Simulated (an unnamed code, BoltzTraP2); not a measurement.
## SrTlBr3 (invented, started as perovskite): band edges, effective masses and transport

How do electrons and holes move in SrTlBr3 (invented, started as perovskite)? Find the band edges, their curvature and the transport coefficients against doping.

Main program and level: unnamed code; DFT LDA, scalar-relativistic, plane waves, PAW.

Most raw output is cut from this account.

## 1. The structure

It takes space group Pm-3m (No. 221, cubic). The conventional cell has a = 6.280 Å, b = 6.280 Å, c = 6.280 Å, α = 90.00°, β = 90.00°, γ = 90.00°. Nearest to Tl lie 12 Br at 4.44 Å. Nearest to Sr lie 6 Br at 3.14 Å. Nearest to Br lie 2 Sr at 3.14 Å. Farther neighbours and most contacts between anions are not listed.

Coordinates:

```cif
data_structure
_symmetry_space_group_name_H-M 'P 1'
_symmetry_Int_Tables_number 1
_cell_length_a 6.2800
_cell_length_b 6.2800
_cell_length_c 6.2800
_cell_angle_alpha 90.000
_cell_angle_beta 90.000
_cell_angle_gamma 90.000
_cell_volume 247.67
loop_
_atom_site_label
_atom_site_type_symbol
_atom_site_fract_x
_atom_site_fract_y
_atom_site_fract_z
_atom_site_occupancy
Tl1 Tl 0.00000 0.00000 0.00000 1
Sr2 Sr 0.50000 0.50000 0.50000 1
Br3 Br 0.50000 0.50000 0.00000 1
Br4 Br 0.50000 0.00000 0.50000 1
Br5 Br 0.00000 0.50000 0.50000 1
```

## 2. A first look on a coarse mesh

A coarse mesh with broad smearing shows cheaply whether there is a gap and how far the cell is from rest. The later settings follow from it.

The input, input.yaml:

```yaml
crystal:
  lattice:
    - [6.28, 0.0, 0.0]
    - [0.0, 6.28, 0.0]
    - [0.0, 0.0, 6.28]
  atoms:
    - { symbol: Tl, position: [0.0, 0.0, 0.0] }
    - { symbol: Sr, position: [0.5, 0.5, 0.5] }
    - { symbol: Br, position: [0.5, 0.5, 0.0] }
    - { symbol: Br, position: [0.5, 0.0, 0.5] }
    - { symbol: Br, position: [0.0, 0.5, 0.5] }
kpoints:
  mp_grid: { grid: [4, 4, 4] }
hamiltonian:
  xc: lda
scf:
  occupations: { method: gaussian, width: 0.1 }
output:
  forces: true
  stress: true
  eigenvalues: true
```

Launch:

```bash
$ dft run input.yaml --threads 4 --pin off --max-ram 9216MiB --backend cpu --events-out ev --progress --plain --runs-dir out
```

The job ended after 0.96 s (4 threads of Arm Neoverse V2, shared host; peak memory 0.5 GiB; 3.2 s of CPU time).

Numbers from this step:

```
free energy                         : -22678.5928 eV
pressure                            : -3.442 GPa
energy per atom                     : -4535.7186 eV
volume per atom                     : 49.53 Å³
VBM k                               : -0.5, -0.5, -0.5
CBM k                               : 0, 0, -0.5
gap on the ground-state mesh        : 2.763 eV
direct gap on the ground-state mesh : 3.048 eV
```

The cell starts stretched (-3.4 GPa), and the mesh shows a gap of 2.76 eV.

## 3. Relaxation

Gaps and masses hang on the geometry, which is therefore relaxed at this level first.

input.yaml, the sections that differ from step 2:

```yaml
scf:
  occupations: { method: gaussian, width: 0.02 }
output:
  forces: true
  stress: true
  eigenvalues: true
  write_density: true
  write_potential: true
  elf: true
  volumetric_format: npy
relax:
  adjacent_minimum: "off"
  f_tol: 0.005
  max_steps: 80
  cell: { stress_tol: 0.05 }
# crystal, kpoints, hamiltonian: as in step 2
```

The job ended after 6.4 s (4 threads; peak memory 0.54 GiB).

Relaxation path:

| step | energy less that of the first step (eV) | largest force component (eV/Å) | pressure (GPa) | volume (Å³) |
| --- | --- | --- | --- | --- |
| 1 | 0.0000 | 0.0000 | -3.44 | 247.67 |
| 2 | -0.4673 | 0.0000 | -2.79 | 224.11 |
| 3 | -0.8407 | 0.0000 | -0.51 | 191.91 |
| 4 | -0.8471 | 0.0000 | 0.22 | 185.94 |
| 5 | -0.8481 | 0.0000 | -0.01 | 187.72 |
| 6* | -0.8430 | 0.0000 | -0.02 | 187.72 |

Relaxation steps marked * repeat the geometry before them on a plane-wave basis chosen anew for their cell, so energy and pressure can jump there.

The run keeps the 48 symmetry operations that it works with, so distortions that break them were not tested.

| conventional cell, symmetrised | before | after | change |
| --- | --- | --- | --- |
| a (Å) | 6.280 | 5.726 | -8.8 % |
| b (Å) | 6.280 | 5.726 | -8.8 % |
| c (Å) | 6.280 | 5.726 | -8.8 % |
| volume (Å³/atom) | 49.53 | 37.54 | -24.2 % |

The relaxed structure:

```cif
data_structure
_symmetry_space_group_name_H-M 'P 1'
_symmetry_Int_Tables_number 1
_cell_length_a 5.7258
_cell_length_b 5.7258
_cell_length_c 5.7258
_cell_angle_alpha 90.000
_cell_angle_beta 90.000
_cell_angle_gamma 90.000
_cell_volume 187.72
loop_
_atom_site_label
_atom_site_type_symbol
_atom_site_fract_x
_atom_site_fract_y
_atom_site_fract_z
_atom_site_occupancy
Tl1 Tl 0.00000 0.00000 0.00000 1
Sr2 Sr 0.50000 0.50000 0.50000 1
Br3 Br 0.50000 0.50000 0.00000 1
Br4 Br 0.50000 0.00000 0.50000 1
Br5 Br 0.00000 0.50000 0.50000 1
```

Numbers from this step:

* free energy: -22679.4359 eV
* pressure: -0.01866 GPa
* energy per atom: -4535.8872 eV
* volume per atom: 37.54 Å³
* gap on the ground-state mesh: 2.960 eV
* direct gap on the ground-state mesh: 3.282 eV

ELF in the ac plane at fractional y = 0.500, with atoms of Sr and Br within 0.2 Å of it. It is the smooth field of the valence electrons, not physical close to the nuclei.

Ten even steps from '0' (0.01) to '9' (0.87), each cell a mean:
```
0003798215996200
0001699989984000
3200268898741012
7641012222100257
9984002454101689
8996138999613899
1597159648924983
0497269427934981
4897149889823996
9995115887302799
8862001221001478
5410135665420025
1001489999962001
0002799648985100
0004898103996200
```
Columns run along a (5.7 Å), rows up along c (5.7 Å). Atoms in or near the plane, at fractional coordinates: Sr at (0.50, 0.50), Br at (0.50, 0.00), Br at (0.00, 0.50).

Valence density in the ac plane at fractional y = 0.500, with atoms of Sr and Br within 0.2 Å of it. It is the smooth field of the valence electrons, not physical close to the nuclei.

Ten even steps from '0' (0.0 e/Å³) to '9' (2.5 e/Å³), each cell a mean:
```
0000024324310000
0000012443200000
0000001121000000
0000000000000000
1100000121000011
4320003675200124
2431027999410243
1331028979511242
3421015997300134
3210001342100012
1000000010000000
0000000111000000
0000001332100000
0000013444210000
0000024213310000
```
Columns run along a (5.7 Å), rows up along c (5.7 Å). Atoms in or near the plane, at fractional coordinates: Sr at (0.50, 0.50), Br at (0.50, 0.00), Br at (0.00, 0.50).

Electrostatic potential energy in the ac plane at fractional y = 0.500, with atoms of Sr and Br within 0.2 Å of it. With pseudopotentials it is smooth inside the atoms' cores, unlike the true potential.

Values in eV, 15 rows by 16 columns, each cell a mean:
```
  9   9   9   8   7  -1 -37 -67 -72 -58 -16   4   8   9   9   9
  9   9   9   9   8   4  -9 -32 -39 -22  -1   6   8   9   9   9
  9   9   9   8   8   6   3   0  -2   1   5   7   8   9   9   9
  7   8   8   8   7   6   4   2   2   3   5   7   8   8   8   7
 -1   3   6   7   6   3  -1  -5  -7  -4   1   5   6   6   5   1
-40 -23  -2   4   4  -2 -16 -41 -48 -31  -7   1   5   3  -9 -33
-72 -57 -18   2   2  -7 -45 -74 -76 -69 -22  -2   3  -3 -36 -67
-75 -63 -23   1   1  -9 -53 -76 -76 -73 -27  -2   2  -5 -43 -72
-61 -42  -9   3   3  -4 -30 -64 -69 -53 -14   0   4   0 -23 -54
-16  -6   3   6   5   1  -6 -17 -21 -12  -2   3   6   5   0 -11
  5   6   7   7   7   5   2   0  -1   1   3   6   7   7   7   6
  8   8   8   8   8   6   4   3   2   3   5   7   8   8   8   8
  9   9   9   9   8   6   0 -11 -15  -6   3   7   8   9   9   9
  9   9   9   9   7   2 -24 -55 -62 -44  -8   5   8   9   9   9
  8   9   9   8   7  -3 -45 -72 -75 -65 -22   4   8   9   9   9
```
Columns run along a (5.7 Å; values clipped at the 3rd and 97th percentile), rows up along c (5.7 Å). Atoms in or near the plane, at fractional coordinates: Sr at (0.50, 0.50), Br at (0.50, 0.00), Br at (0.00, 0.50).

## 4. Relaxation

This relaxation starts from the cell in which the run before ended, with a plane-wave basis chosen for that cell.

input.yaml, the sections that differ from step 3:

```yaml
crystal:
  lattice:
    - [5.7258137285, 0.0, 0.0]
    - [0.0, 5.7258137285, 0.0]
    - [0.0, 0.0, 5.7258137285]
  atoms:
    - { symbol: Tl, position: [0.0, 0.0, 0.0] }
    - { symbol: Sr, position: [0.5, 0.5, 0.5] }
    - { symbol: Br, position: [0.5, 0.5, 0.0] }
    - { symbol: Br, position: [0.5, 0.0, 0.5] }
    - { symbol: Br, position: [0.0, 0.5, 0.5] }
output:
  forces: true
  stress: true
  eigenvalues: true
# kpoints, hamiltonian, scf, relax: as in step 3
```

The job ended after 1.8 s (4 threads; peak memory 0.46 GiB).

Little changed from the start: no atom moved by 0.005 Å and no cell edge by 0.1 %.

## 5. Tight relaxation

The runs that follow take small differences, which need a base closer to rest than an ordinary relaxation gives.

Changes to input.yaml since step 4:

```diff
@@ -16,3 +16,3 @@
 scf:
-  occupations: { method: gaussian, width: 0.02 }
+  occupations: { method: fixed }
 output:
@@ -23,4 +23,4 @@
   adjacent_minimum: "off"
-  f_tol: 0.005
-  max_steps: 80
-  cell: { stress_tol: 0.05 }
+  f_tol: 0.001
+  max_steps: 60
+  cell: { stress_tol: 0.01 }
```

The job ended after 2.4 s (4 threads; peak memory 0.46 GiB; 8.4 s of CPU time).

Little changed from the start: no atom moved by 0.005 Å and no cell edge by 0.1 %.

This step gave:

| Quantity | Value |
| --- | --- |
| pressure | -0.007062 GPa |
| volume per atom | 37.53 Å³ |
| direct gap on the ground-state mesh | 3.283 eV |

## 6. Band mesh and path

Transport needs the bands over the whole zone. They are solved at fixed density on 10×10×10 points, with empty bands.

The input, input.yaml:

```yaml
crystal:
  lattice:
    - [5.7248863646, 0.0, 0.0]
    - [0.0, 5.7248863646, 0.0]
    - [0.0, 0.0, 5.7248863646]
  atoms:
    - { symbol: Tl, position: [0.0, 0.0, 0.0] }
    - { symbol: Sr, position: [0.5, 0.5, 0.5] }
    - { symbol: Br, position: [0.5, 0.5, 0.0] }
    - { symbol: Br, position: [0.5, 0.0, 0.5] }
    - { symbol: Br, position: [0.0, 0.5, 0.5] }
kpoints:
  mp_grid: { grid: [4, 4, 4] }
  band_path:
    path:
      - [[0.0, 0.0, 0.0], [0.0, 0.5, 0.0], [0.5, 0.5, 0.0], [0.0, 0.0, 0.0], [0.5, 0.5, 0.5], [0.0, 0.5, 0.0]]
      - [[0.5, 0.5, 0.5], [0.5, 0.5, 0.0]]
    npoints: 8
hamiltonian:
  xc: lda
scf:
  occupations: { method: gaussian, width: 0.01 }
  n_extra_bands: 11
output:
  eigenvalues: true
  boltztrap: { nscf_kmesh: [10, 10, 10] }
checkpoint:
  read: start.run
  write: ck
  compress: false
  write_wavefunctions: false
  write_every: 100000
```

Run time: 5.3 s. Hardware: 4 threads; peak memory 0.48 GiB; 20 s of CPU time.

The electronic bands at the labelled points (eV, zero at the Fermi level of the run; v1 is the highest filled band, c1 the lowest empty one):

| point | v4 | v3 | v2 | v1 | c1 | c2 | c3 | c4 |
| --- | --- | --- | --- | --- | --- | --- | --- | --- |
| Γ | -2.05 | -1.75 | -1.75 | -1.75 | 3.16 | 3.16 | 3.16 | 3.59 |
| halfway | -2.12 | -2.11 | -1.80 | -1.80 | 2.13 | 2.87 | 2.87 | 3.65 |
| X | -2.18 | -2.12 | -1.80 | -1.80 | 1.48 | 2.66 | 2.66 | 3.71 |
| halfway | -2.31 | -2.25 | -2.00 | -1.74 | 1.92 | 2.40 | 2.50 | 4.31 |
| M | -2.42 | -2.42 | -2.29 | -1.48 | 2.16 | 2.38 | 2.38 | 5.16 |
| halfway | -2.22 | -2.09 | -1.94 | -1.84 | 2.01 | 2.61 | 2.67 | 4.30 |
| Γ | -2.05 | -1.75 | -1.75 | -1.75 | 3.16 | 3.16 | 3.16 | 3.59 |
| halfway | -2.48 | -1.87 | -1.87 | -1.78 | 1.79 | 2.78 | 2.78 | 4.70 |
| R | -3.03 | -1.48 | -1.48 | -1.48 | 3.03 | 3.03 | 3.03 | 5.45 |
| halfway | -2.71 | -1.84 | -1.83 | -1.69 | 2.21 | 2.23 | 2.88 | 4.76 |
| X | -2.18 | -2.12 | -1.80 | -1.80 | 1.48 | 2.66 | 2.66 | 3.71 |
| jump to R | -3.03 | -1.48 | -1.48 | -1.48 | 3.03 | 3.03 | 3.03 | 5.45 |
| halfway | -2.74 | -1.76 | -1.76 | -1.48 | 2.59 | 2.62 | 2.62 | 5.44 |
| M | -2.42 | -2.42 | -2.29 | -1.48 | 2.16 | 2.38 | 2.38 | 5.16 |

The path shows an indirect gap of 2.96 eV (valence top at R, conduction bottom at X). The least direct gap is 3.28 eV.

## 7. Effective masses

The curvature is taken from levels at small steps around each extremum, in 13 directions and at two step lengths.

input.yaml, the sections that differ from step 6:

```yaml
kpoints:
  mp_grid: { grid: [4, 4, 4] }
output:
  eigenvalues: true
  eigenstates:
    kpoints:
      - [0.0, 0.0, -0.5]
      - [0.007289152, 0.0, -0.5]
      - [0.0, 0.007289152, -0.5]
      - [0.0, 0.0, -0.492710848]
      - [0.005154209, 0.005154209, -0.5]
      - [0.005154209, -0.005154209, -0.5]
      - [0.005154209, 0.0, -0.494845791]
      - [0.005154209, 0.0, -0.505154209]
      [... 151 more points cut here ...]
# crystal, hamiltonian, scf, checkpoint: as in step 6
```

Elapsed: 9.3 s, on 4 threads; peak memory 0.72 GiB; 36 s of CPU time.

This step gave:

```yaml
gap: 2.96 eV
least_direct_gap_at_the_extrema: 3.283 eV
```

Principal masses from central differences at 0.008 and 0.03 1/Å; none where several bands meet, where no mass tensor could be fitted or where the gap at the point is too small for a parabola. Band extrema:

| band | point | k1 | k2 | k3 | valleys in the zone | degeneracy | E - E_VBM (eV) | direct gap there (eV) | m1 (m_e) | m2 (m_e) | m3 (m_e) | DOS mass of one valley (m_e) | conductivity mass (m_e) | non-parabolicity (1/eV) |
| --- | --- | --- | --- | --- | --- | --- | --- | --- | --- | --- | --- | --- | --- | --- |
| conduction | X | 0 | 0 | -0.5 | 3 | 1 | 2.96 | 3.283 | 0.394 | 0.52 | 0.52 | 0.474 | 0.47 | - |
| valence | R | -0.5 | -0.5 | -0.5 | 1 | 3 | 0 | 4.506 | - | - | - | - | - | - |
| valence | Γ | 0 | 0 | 0 | 1 | 3 | -0.271 | 4.915 | - | - | - | - | - | - |

Cartesian directions of the cell. Directional masses, by row:

| band | point | branch from the edge | offset from the edge (eV) | m along 100 (m_e) | m along 010 (m_e) | m along 001 (m_e) | m along 110 (m_e) | m along 101 (m_e) | m along 011 (m_e) | m along 111 (m_e) |
| --- | --- | --- | --- | --- | --- | --- | --- | --- | --- | --- |
| conduction | X | 1 | 0 | 0.52 | 0.52 | 0.394 | 0.52 | 0.448 | 0.448 | 0.47 |
| valence | R | 1 | 0 | - | - | - | 2.84 | 2.84 | 2.84 | 2.14 |
| valence | R | 2 | 0 | 1.02 | 1.02 | 1.02 | 1.57 | 1.57 | 1.57 | 1.33 |
| valence | R | 3 | 0 | 1.02 | 1.02 | 1.02 | 1.02 | 1.02 | 1.02 | 1.33 |
| valence | Γ | 1 | 0 | 2.71 | 2.71 | 2.71 | 2.68 | 2.68 | 2.68 | 1.22 |
| valence | Γ | 2 | 0 | 2.71 | 2.71 | 2.71 | 0.957 | 0.957 | 0.957 | 1.22 |
| valence | Γ | 3 | 0 | 0.415 | 0.415 | 0.415 | 0.577 | 0.577 | 0.577 | 0.665 |

Band alignment, in eV, zero at the valence-band maximum:

|  | energy (eV) |
| --- | --- |
| conduction X | 2.96 |
| valence R | 0.00 |
| valence R | 0.00 |
| valence R | 0.00 |
| valence Γ | -0.27 |
| valence Γ | -0.27 |
| valence Γ | -0.27 |

The refined gap is 2.960 eV, within a few meV of the value on the ground-state mesh. The valence top is threefold here, which spin–orbit coupling would split.

[end of part 1 of 2]

[Launcher and loader lines and one remark on files are left out of these logs.]

[Logs are printed without paths, hosts, clocks, repeated set-up lines and the standing remarks that a program may print on its own settings, such as how far it seeks lower states.]

[Hosts, paths, dates, database ids (printed as entryN), source tags and the programs' standing remarks are cut or masked in the printed files.]
